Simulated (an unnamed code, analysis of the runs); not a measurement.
# linear Te chain: one bond drawn out, part 2 of 3

How fast does the current decay across a gap in a linear Te chain?

unnamed code; DFT PBE, plane waves, PAW; relaxation of a chain's period (the session's first sound run).

So far, conductance of the junction (G₀): step 4 (transmission, stretch of the bond -0.2 Å) 2.95; step 5 (stretch of the bond 0.3 Å) 2.85.

## 7. The open system, stretch of the bond 0.7 Å

This step: DFT PBE, plane waves, PAW; transmission of a junction in a chain (unnamed code).

The bond is now opened by 0.7 Å, the other bonds kept.

The cell differs from the one that the last finished run ended in (c 33.330 → 33.730 Å).

input.yaml

```yaml
crystal:
  lattice:
    - [7.5, 0.0, 0.0]
    - [0.0, 7.5, 0.0]
    - [0.0, 0.0, 33.7302853821]
  atoms:
    - { symbol: Te, position: [0.5, 0.5, 0.0] }
    - { symbol: Te, position: [0.5, 0.5, 0.081603928] }
    - { symbol: Te, position: [0.5, 0.5, 0.163207856] }
    - { symbol: Te, position: [0.5, 0.5, 0.244811784] }
    - { symbol: Te, position: [0.5, 0.5, 0.326415712] }
    - { symbol: Te, position: [0.5, 0.5, 0.40801964] }
    - { symbol: Te, position: [0.5, 0.5, 0.510376432] }
    - { symbol: Te, position: [0.5, 0.5, 0.59198036] }
    - { symbol: Te, position: [0.5, 0.5, 0.673584288] }
    - { symbol: Te, position: [0.5, 0.5, 0.755188216] }
    - { symbol: Te, position: [0.5, 0.5, 0.836792144] }
    - { symbol: Te, position: [0.5, 0.5, 0.918396072] }
kpoints:
  mp_grid: { grid: [1, 1, 4] }
scf:
  occupations: { method: fermi_dirac, width: 0.05 }
hamiltonian:
  xc: pbe
output:
  transmission:
    e_range: [-2, 2]
    de: 0.035
    kmesh: [1, 1]
    reduced_basis: true
    leads: [[11, 0]]
  dos: { projected: true, e_range: [-4, 3] }
  write_potential: true
  write_density: true
  volumetric_format: npy
```

Run with:

```
$ dft run input.yaml --threads 4 --pin off --max-ram 8192MiB --backend cpu --events-out ev --progress --plain --runs-dir out
```

Elapsed: 36 s, on 4 threads of Arm Neoverse V2, shared host; peak memory 3.2 GiB.

Transmission, one spin against energy, zero at the Fermi level:

| energy (eV) | transmission, one spin |
| --- | --- |
| -2.000 | 0.627 |
| -1.895 | 0.667 |
| -1.790 | 0.724 |
| -1.685 | 0.788 |
| -1.615 | 0.827 |
| -1.510 | 0.879 |
| -1.405 | 0.930 |
| -1.300 | 0.990 |
| -1.195 | 1.06 |
| -1.090 | 1.14 |
| -0.985 | 1.22 |
| -0.915 | 1.27 |
| -0.810 | 1.34 |
| -0.705 | 1.40 |
| -0.600 | 1.46 |
| -0.495 | 1.54 |
| -0.390 | 1.64 |
| -0.285 | 1.78 |
| -0.215 | 1.88 |
| -0.110 | 2.03 |
| -0.005 | 2.13 |
| 0.065 | 2.15 |
| 0.100 | 2.15 |
| 0.205 | 2.06 |
| 0.310 | 1.86 |
| 0.415 | 1.63 |
| 0.485 | 1.51 |
| 0.590 | 1.41 |
| 0.695 | 1.52 |
| 0.800 | 0.683 |
| 0.905 | 0.684 |
| 1.010 | 0.685 |
| 1.115 | 0.686 |
| 1.185 | 0.687 |
| 1.290 | 0.687 |
| 1.395 | 0.688 |
| 1.500 | 0.688 |
| 1.605 | 0.689 |
| 1.710 | 0.689 |
| 1.815 | 0.690 |
| 1.885 | 0.690 |

The conductance is 2.13 G₀, with 3 channels a spin open in the lead. The conductance is 0.75 times that of the last run that gave one. The lead's Hamiltonian steps by 62.9 meV, which the program calls too much for a lead.

## 8. The open system, stretch of the bond 1.2 Å

The bond is now opened by 1.2 Å, the other bonds kept.

The cell differs from the one that the last finished run ended in (c 33.730 → 34.230 Å).

input.yaml, the sections that differ from step 7:

```yaml
crystal:
  lattice:
    - [7.5, 0.0, 0.0]
    - [0.0, 7.5, 0.0]
    - [0.0, 0.0, 34.2302853821]
  atoms:
    - { symbol: Te, position: [0.5, 0.5, 0.0] }
    - { symbol: Te, position: [0.5, 0.5, 0.080411944] }
    - { symbol: Te, position: [0.5, 0.5, 0.160823887] }
    - { symbol: Te, position: [0.5, 0.5, 0.241235831] }
    - { symbol: Te, position: [0.5, 0.5, 0.321647775] }
    - { symbol: Te, position: [0.5, 0.5, 0.402059719] }
    - { symbol: Te, position: [0.5, 0.5, 0.517528338] }
    - { symbol: Te, position: [0.5, 0.5, 0.597940281] }
    - { symbol: Te, position: [0.5, 0.5, 0.678352225] }
    - { symbol: Te, position: [0.5, 0.5, 0.758764169] }
    - { symbol: Te, position: [0.5, 0.5, 0.839176113] }
    - { symbol: Te, position: [0.5, 0.5, 0.919588056] }
# kpoints, scf, hamiltonian, output: as in step 7
```

The job ended after 35 s (4 threads; peak memory 3.3 GiB; 2.2 min of CPU time).

Table of transmission, one spin by energy, zero at the Fermi level:

```
energy (eV)  transmission, one spin
     -2.000                   0.211
     -1.895                   0.222
     -1.790                   0.237
     -1.685                   0.254
     -1.615                   0.265
     -1.510                   0.280
     -1.405                   0.295
     -1.300                   0.312
     -1.195                   0.333
     -1.090                   0.359
     -0.985                   0.387
     -0.915                   0.406
     -0.810                   0.434
     -0.705                   0.459
     -0.600                   0.487
     -0.495                   0.523
     -0.390                   0.575
     -0.285                   0.652
     -0.215                   0.720
     -0.110                   0.842
     -0.005                   0.949
      0.065                   0.977
      0.100                   0.971
      0.205                   0.878
      0.310                   0.730
      0.415                   0.608
      0.485                   0.559
      0.590                   0.540
      0.660                   0.608
      0.695                   0.487
      0.800                   0.355
      0.905                   0.359
      1.010                   0.363
      1.115                   0.367
      1.185                   0.369
      1.290                   0.372
      1.395                   0.376
      1.500                   0.379
      1.605                   0.382
      1.710                   0.385
      1.815                   0.388
      1.885                   0.391
```

The conductance is 0.943 G₀, with 3 channels a spin open in the lead. The conductance is 0.44 times that of the last run that gave one. The lead's Hamiltonian steps by 85.2 meV, which the program calls too much for a lead. The largest term of the program's error estimate is 12 %.

## 9. The open system, stretch of the bond 1.8 Å

The bond is now opened by 1.8 Å, the other bonds kept.

The cell differs from the one that the last finished run ended in (c 34.230 → 34.830 Å).

input.yaml

```yaml
crystal:
  lattice:
    - [7.5, 0.0, 0.0]
    - [0.0, 7.5, 0.0]
    - [0.0, 0.0, 34.8302853821]
  atoms:
    - { symbol: Te, position: [0.5, 0.5, 0.0] }
    - { symbol: Te, position: [0.5, 0.5, 0.079026736] }
    - { symbol: Te, position: [0.5, 0.5, 0.158053473] }
    - { symbol: Te, position: [0.5, 0.5, 0.237080209] }
    - { symbol: Te, position: [0.5, 0.5, 0.316106946] }
    - { symbol: Te, position: [0.5, 0.5, 0.395133682] }
    - { symbol: Te, position: [0.5, 0.5, 0.525839582] }
    - { symbol: Te, position: [0.5, 0.5, 0.604866318] }
    - { symbol: Te, position: [0.5, 0.5, 0.683893054] }
    - { symbol: Te, position: [0.5, 0.5, 0.762919791] }
    - { symbol: Te, position: [0.5, 0.5, 0.841946527] }
    - { symbol: Te, position: [0.5, 0.5, 0.920973264] }
kpoints:
  mp_grid: { grid: [1, 1, 4] }
scf:
  occupations: { method: fermi_dirac, width: 0.05 }
hamiltonian:
  xc: pbe
output:
  transmission:
    e_range: [-2, 2]
    de: 0.035
    kmesh: [1, 1]
    reduced_basis: true
    leads: [[11, 0]]
  dos: { projected: true, e_range: [-4, 3] }
  write_potential: true
  write_density: true
  volumetric_format: npy
  elf: true
```

It took 37 s on 4 threads; peak memory 3.3 GiB; 2.3 min of CPU time.

The conductance is 0.237 G₀, with 3 channels a spin open in the lead. The conductance is 0.25 times that of the last run that gave one. The lead's Hamiltonian steps by 92.9 meV, which the program calls too much for a lead. The largest term of the program's error estimate is 17 %.

## 10. Landauer integrals

This step: Landauer integrals over the computed T(E), interpolated linearly between its energies (analysis of the runs above).

This step gave:

| Item | Value |
| --- | --- |
| conductance at 300 K, interpolated from T(E) | 0.2363 G₀ |
| thermopower at 300 K | -6.259 μV/K |
| Lorenz number over L0 | 0.9663 |

T(E) held rigid; rough near sharp steps of T(E). The conductance at 300 K by shift of the leads' level:

```
shift of the leads' level (eV)  conductance at 300 K (G₀)
                          -1.6                     0.0581
                          -1.4                     0.0653
                          -1.2                     0.0741
                          -1.0                     0.0859
                          -0.8                     0.0989
                          -0.6                      0.113
                          -0.4                      0.133
                          -0.2                      0.176
                           0.0                      0.236
                           0.2                      0.223
                           0.4                      0.167
                           0.6                      0.156
                           0.8                      0.125
                           1.0                      0.131
                           1.2                      0.139
                           1.4                      0.146
                           1.6                      0.153
```

T(E) held rigid; rough near sharp steps of T(E). The thermopower at 300 K by shift of the leads' level:

| shift of the leads' level (eV) | thermopower at 300 K (μV/K) |
| --- | --- |
| -1.6 | -4.53 |
| -1.4 | -4.30 |
| -1.2 | -5.11 |
| -1.0 | -5.47 |
| -0.8 | -4.79 |
| -0.6 | -5.08 |
| -0.4 | -7.95 |
| -0.2 | -12.0 |
| 0.0 | -6.26 |
| 0.2 | 9.55 |
| 0.4 | 7.94 |
| 0.6 | -0.303 |
| 0.8 | -0.198 |
| 1.0 | -1.94 |
| 1.2 | -1.88 |
| 1.4 | -1.85 |
| 1.6 | -1.84 |

The two levels move by half the bias each and T(E) is held rigid. Table of current from the zero-bias T(E) by bias:

| bias (V) | current from the zero-bias T(E) (μA) |
| --- | --- |
| 0.000 | 0 |
| 0.100 | 1.82 |
| 0.200 | 3.61 |
| 0.300 | 5.31 |
| 0.400 | 6.91 |
| 0.500 | 8.40 |
| 0.600 | 9.78 |
| 0.700 | 11.1 |
| 0.800 | 12.3 |
| 0.900 | 13.4 |
| 1.000 | 14.5 |
| 1.100 | 15.5 |
| 1.200 | 16.6 |
| 1.300 | 17.6 |
| 1.400 | 18.6 |
| 1.500 | 19.5 |
| 1.600 | 20.4 |
| 1.700 | 21.2 |
| 1.800 | 22.1 |
| 1.900 | 22.9 |
| 2.000 | 23.8 |

The thermopower is -6.26 μV/K. The Lorenz ratio is 0.97, where the Wiedemann-Franz law gives 1. Moving the level by up to 0.1 eV either way gives -11 to 2.3 μV/K.

## 11. The open system, stretch of the bond 2.5 Å

This step: DFT PBE, plane waves, PAW; transmission of a junction in a chain (unnamed code).

The bond is now opened by 2.5 Å, the other bonds kept.

The cell differs from the one that the last finished run ended in (c 34.830 → 35.530 Å).

input.yaml

```yaml
crystal:
  lattice:
    - [7.5, 0.0, 0.0]
    - [0.0, 7.5, 0.0]
    - [0.0, 0.0, 35.5302853821]
  atoms:
    - { symbol: Te, position: [0.5, 0.5, 0.0] }
    - { symbol: Te, position: [0.5, 0.5, 0.077469791] }
    - { symbol: Te, position: [0.5, 0.5, 0.154939582] }
    - { symbol: Te, position: [0.5, 0.5, 0.232409373] }
    - { symbol: Te, position: [0.5, 0.5, 0.309879164] }
    - { symbol: Te, position: [0.5, 0.5, 0.387348955] }
    - { symbol: Te, position: [0.5, 0.5, 0.535181254] }
    - { symbol: Te, position: [0.5, 0.5, 0.612651045] }
    - { symbol: Te, position: [0.5, 0.5, 0.690120836] }
    - { symbol: Te, position: [0.5, 0.5, 0.767590627] }
    - { symbol: Te, position: [0.5, 0.5, 0.845060418] }
    - { symbol: Te, position: [0.5, 0.5, 0.922530209] }
kpoints:
  mp_grid: { grid: [1, 1, 4] }
scf:
  occupations: { method: fermi_dirac, width: 0.05 }
hamiltonian:
  xc: pbe
output:
  transmission:
    e_range: [-2, 2]
    de: 0.035
    kmesh: [1, 1]
    reduced_basis: true
    leads: [[11, 0]]
  dos: { projected: true, e_range: [-4, 3] }
  write_potential: true
  write_density: true
  volumetric_format: npy
```

It took 36 s on 4 threads; peak memory 3.4 GiB.

The conductance is 0.0406 G₀, with 3 channels a spin open in the lead. The conductance is 0.17 times that of the last run that gave one. The lead's Hamiltonian steps by 94.5 meV, which the program calls too much for a lead. The largest term of the program's error estimate is 19 %.

## 12. Transmission, stretch of the bond 3.3 Å

The bond is now opened by 3.3 Å, the other bonds kept.

The cell differs from the one that the last finished run ended in (c 35.530 → 36.330 Å).

input.yaml, the sections that differ from step 11:

```yaml
crystal:
  lattice:
    - [7.5, 0.0, 0.0]
    - [0.0, 7.5, 0.0]
    - [0.0, 0.0, 36.3302853821]
  atoms:
    - { symbol: Te, position: [0.5, 0.5, 0.0] }
    - { symbol: Te, position: [0.5, 0.5, 0.075763891] }
    - { symbol: Te, position: [0.5, 0.5, 0.151527782] }
    - { symbol: Te, position: [0.5, 0.5, 0.227291673] }
    - { symbol: Te, position: [0.5, 0.5, 0.303055564] }
    - { symbol: Te, position: [0.5, 0.5, 0.378819455] }
    - { symbol: Te, position: [0.5, 0.5, 0.545416654] }
    - { symbol: Te, position: [0.5, 0.5, 0.621180545] }
    - { symbol: Te, position: [0.5, 0.5, 0.696944436] }
    - { symbol: Te, position: [0.5, 0.5, 0.772708327] }
    - { symbol: Te, position: [0.5, 0.5, 0.848472218] }
    - { symbol: Te, position: [0.5, 0.5, 0.924236109] }
# kpoints, scf, hamiltonian, output: as in step 11
```

Run time: 37 s. Hardware: 4 threads; peak memory 3.5 GiB; 2.3 min of CPU time.

Table of transmission, one spin by energy, zero at the Fermi level:

| energy (eV) | transmission, one spin |
| --- | --- |
| -2.000 | 7.1e-4 |
| -1.895 | 7.8e-4 |
| -1.790 | 8.6e-4 |
| -1.685 | 9.5e-4 |
| -1.615 | 0.00101 |
| -1.510 | 0.00110 |
| -1.405 | 0.00120 |
| -1.300 | 0.00131 |
| -1.195 | 0.00144 |
| -1.090 | 0.00159 |
| -0.985 | 0.00175 |
| -0.915 | 0.00187 |
| -0.810 | 0.00206 |
| -0.705 | 0.00226 |
| -0.600 | 0.00248 |
| -0.495 | 0.00274 |
| -0.390 | 0.00306 |
| -0.285 | 0.00350 |
| -0.215 | 0.00388 |
| -0.110 | 0.00459 |
| -0.005 | 0.00537 |
| 0.100 | 0.00580 |
| 0.205 | 0.00567 |
| 0.310 | 0.00538 |
| 0.415 | 0.00528 |
| 0.485 | 0.00535 |
| 0.590 | 0.00569 |
| 0.695 | 0.00546 |
| 0.800 | 0.00590 |
| 0.905 | 0.00637 |
| 1.010 | 0.00688 |
| 1.115 | 0.00743 |
| 1.185 | 0.00783 |
| 1.290 | 0.00846 |
| 1.395 | 0.00916 |
| 1.500 | 0.00992 |
| 1.605 | 0.0108 |
| 1.710 | 0.0117 |
| 1.815 | 0.0127 |
| 1.885 | 0.0134 |

The conductance is 0.00536 G₀, with 3 channels a spin open in the lead. The conductance is 0.13 times that of the last run that gave one. The lead's Hamiltonian steps by 94.7 meV, which the program calls too much for a lead. The largest term of the program's error estimate is 21 %.

## 13. The open system, stretch of the bond 4.2 Å

The bond is now opened by 4.2 Å, the other bonds kept.

The cell differs from the one that the last finished run ended in (c 36.330 → 37.230 Å).

input.yaml, the sections that differ from step 12:

```yaml
crystal:
  lattice:
    - [7.5, 0.0, 0.0]
    - [0.0, 7.5, 0.0]
    - [0.0, 0.0, 37.2302853821]
  atoms:
    - { symbol: Te, position: [0.5, 0.5, 0.0] }
    - { symbol: Te, position: [0.5, 0.5, 0.073932385] }
    - { symbol: Te, position: [0.5, 0.5, 0.147864769] }
    - { symbol: Te, position: [0.5, 0.5, 0.221797154] }
    - { symbol: Te, position: [0.5, 0.5, 0.295729539] }
    - { symbol: Te, position: [0.5, 0.5, 0.369661924] }
    - { symbol: Te, position: [0.5, 0.5, 0.556405692] }
    - { symbol: Te, position: [0.5, 0.5, 0.630338076] }
    - { symbol: Te, position: [0.5, 0.5, 0.704270461] }
    - { symbol: Te, position: [0.5, 0.5, 0.778202846] }
    - { symbol: Te, position: [0.5, 0.5, 0.852135231] }
    - { symbol: Te, position: [0.5, 0.5, 0.926067615] }
# kpoints, scf, hamiltonian, output: as in step 12
```

Run time: 38 s. Hardware: 4 threads; peak memory 3.5 GiB.

Transmission, one spin against energy, zero at the Fermi level:

energy (eV), transmission, one spin and a bar:
```
   -2.000    0.00006 
   -1.790    0.00007 
   -1.615    0.00009 
   -1.405    0.00011 #
   -1.195    0.00013 #
   -0.985    0.00016 #
   -0.810    0.00020 ##
   -0.600    0.00025 ##
   -0.390    0.00031 ###
   -0.215    0.00040 ####
   -0.005    0.00055 ######
    0.205    0.00063 #######
    0.415    0.00066 ########
    0.590    0.00075 #########
    0.800    0.00086 ##########
    1.010    0.00106 #############
    1.185    0.00126 ###############
    1.395    0.00156 ###################
    1.605    0.00195 ########################
    1.815    0.00246 ##############################
```

The conductance is 5.5e-4 G₀, with 3 channels a spin open in the lead. The conductance is 0.10 times that of the last run that gave one. The lead's Hamiltonian steps by 94.7 meV, which the program calls too much for a lead. The largest term of the program's error estimate is 23 %.

## 14. Side by side

Times are for 4 threads of Arm Neoverse V2, shared host. Results by setting:

| no. | stretch of the bond (Å) | conductance at 300 K (G₀) | time | memory (GiB) |
| --- | --- | --- | --- | --- |
| 1 | -0.2 | 2.948 | 29 s | 3.1 |
| 2 | 0.3 | 2.849 | 34 s | 3.2 |
| 3 | 0.7 | 2.125 | 36 s | 3.2 |
| 4 | 1.2 | 0.9434 | 35 s | 3.3 |
| 5 | 1.8 | 0.2365 | 37 s | 3.3 |
| 6 | 2.5 | 0.04058 | 36 s | 3.4 |
| 7 | 3.3 | 0.005365 | 37 s | 3.5 |
| 8 | 4.2 | 5.54e-4 | 38 s | 3.5 |

The runs together. Transmission against energy, zero at the Fermi level:

| energy (eV) | -0.2 | 0.3 | 1.2 | 1.8 | 3.3 | 4.2 |
| --- | --- | --- | --- | --- | --- | --- |
| -2.000 | 2.52 | 1.50 | 0.211 | 0.0447 | 7.1e-4 | 5.7e-5 |
| -1.790 | 2.72 | 1.89 | 0.237 | 0.0511 | 8.6e-4 | 7.1e-5 |
| -1.615 | 2.77 | 2.11 | 0.265 | 0.0575 | 0.00101 | 8.6e-5 |
| -1.405 | 2.81 | 2.28 | 0.295 | 0.0650 | 0.00120 | 1.1e-4 |
| -1.195 | 2.85 | 2.43 | 0.333 | 0.0743 | 0.00144 | 1.3e-4 |
| -0.985 | 2.87 | 2.54 | 0.387 | 0.0869 | 0.00175 | 1.6e-4 |
| -0.810 | 2.88 | 2.59 | 0.434 | 0.0983 | 0.00206 | 2.0e-4 |
| -0.600 | 2.90 | 2.65 | 0.487 | 0.112 | 0.00248 | 2.5e-4 |
| -0.390 | 2.92 | 2.73 | 0.575 | 0.134 | 0.00306 | 3.1e-4 |
| -0.215 | 2.94 | 2.80 | 0.720 | 0.171 | 0.00388 | 4.0e-4 |
| -0.005 | 2.95 | 2.85 | 0.949 | 0.238 | 0.00537 | 5.5e-4 |
| 0.030 | 2.95 | 2.85 | 0.969 | 0.245 | 0.00557 | 5.8e-4 |
| 0.065 | 2.95 | 2.85 | 0.977 | 0.248 | 0.00572 | 6.0e-4 |
| 0.205 | 2.94 | 2.83 | 0.878 | 0.223 | 0.00567 | 6.3e-4 |
| 0.415 | 2.91 | 2.71 | 0.608 | 0.163 | 0.00528 | 6.6e-4 |
| 0.590 | 2.86 | 2.58 | 0.540 | 0.155 | 0.00569 | 7.5e-4 |
| 0.800 | 0.968 | 0.928 | 0.355 | 0.125 | 0.00590 | 8.6e-4 |
| 1.010 | 0.967 | 0.928 | 0.363 | 0.132 | 0.00688 | 0.00106 |
| 1.185 | 0.966 | 0.928 | 0.369 | 0.138 | 0.00783 | 0.00126 |
| 1.395 | 0.966 | 0.927 | 0.376 | 0.146 | 0.00916 | 0.00156 |
| 1.605 | 0.965 | 0.926 | 0.382 | 0.153 | 0.0108 | 0.00195 |
| 1.815 | 0.964 | 0.926 | 0.388 | 0.162 | 0.0127 | 0.00246 |

## 15. Fit

This step: exponential fit of the tunnelling conductance (analysis of the runs above).

A straight line through the logarithm tests for exponential decay.

Table of conductance of the junction by stretch of one bond:

```csv
stretch of one bond (Å),conductance of the junction (G₀)
1.800,0.237
2.500,0.0406
3.300,0.00536
4.200,5.5e-4
```

Least-squares line through the logarithm of the conductance of the junction (ln values against stretch of one bond). The fit:

| slope | intercept | r.m.s. residual | points |
| --- | --- | --- | --- |
| -2.524 | 3.103 | 0.001635 | 4 |

By hand, from the two widest gaps: β = ln(0.00536 / 5.5e-4) / 0.9 Å = 2.52 per Å. With G ∝ exp(−2κd), κ = 1.261 Å⁻¹, and a flat barrier of ħ²κ²/2m = 3.81 eV·Å² × κ² = 6.06 eV would give it.

(Continued in part 3 of 3.)

[Logs are printed without paths, hosts, clocks, repeated set-up lines and the standing remarks that a program may print on its own settings, such as how far it seeks lower states.]

[Hosts, paths, dates, database ids (printed as entryN), source tags and the programs' standing remarks are cut or masked in the printed files.]
